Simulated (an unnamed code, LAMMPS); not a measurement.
## Liquid hydrogen fluoride at 273 K (184 atoms): a reference run and its variants

Density of this cell: 1.00 g/cm³. The cell holds 184 atoms: 92 F and 92 H. Cell: a = 14.503 Å, b = 14.503 Å, c = 14.503 Å, α = 90.0°, β = 90.0°, γ = 90.0°. 92 hydrogen fluoride placed at random, at 1 g/cm³; overlaps pushed apart, then 10 ps at 373 K with a harmonic two-site HF with charges of 0.5 e and a 12-6 site on F. Snapshot after 20 ps at 273 K and fixed volume. The starting density is a measured one.

Geometry: as built.

Reference run: Kohn-Sham DFT, PBE, PAW (set soft_2), plane waves (unnamed code), cutoff 420 eV, Γ point, gaussian smearing of 0.05 eV.

* r.m.s. force component: 0.686 eV/Å
* pressure: 3.175 GPa
* gap (highest filled to lowest empty level): 7.152 eV
* SCF cycles: 9
* time: 36 s on 16 threads of Arm Neoverse N1, shared host

Variants, in no order:
A. functional r2SCAN (500 eV)
B. support functions medium
C. basis.ecutwfc = "44.1 Ry"
D. charge +1 (smearing 0.025 eV, spin polarised)
E. own harder PAW set (1050 eV)

Q: Order the variants from the smallest to the largest r.m.s. change of the forces.

C, B, E, D, A.

| variant | Δ force, r.m.s. (meV/Å) | share of r.m.s. force (%) |
| --- | --- | --- |
| C. basis.ecutwfc = "44.1 Ry" | 10.1 | 1.47 |
| B. support functions medium | 15.8 | 2.30 |
| E. own harder PAW set (1050 eV) | 30.9 | 4.50 |
| D. charge +1 (smearing 0.025 eV, spin polarised) | 53.0 | 7.73 |
| A. functional r2SCAN (500 eV) | 271 | 39.5 |

[Hosts, paths, dates, database ids (printed as entryN), source tags and the programs' standing remarks are cut or masked in the printed files.]
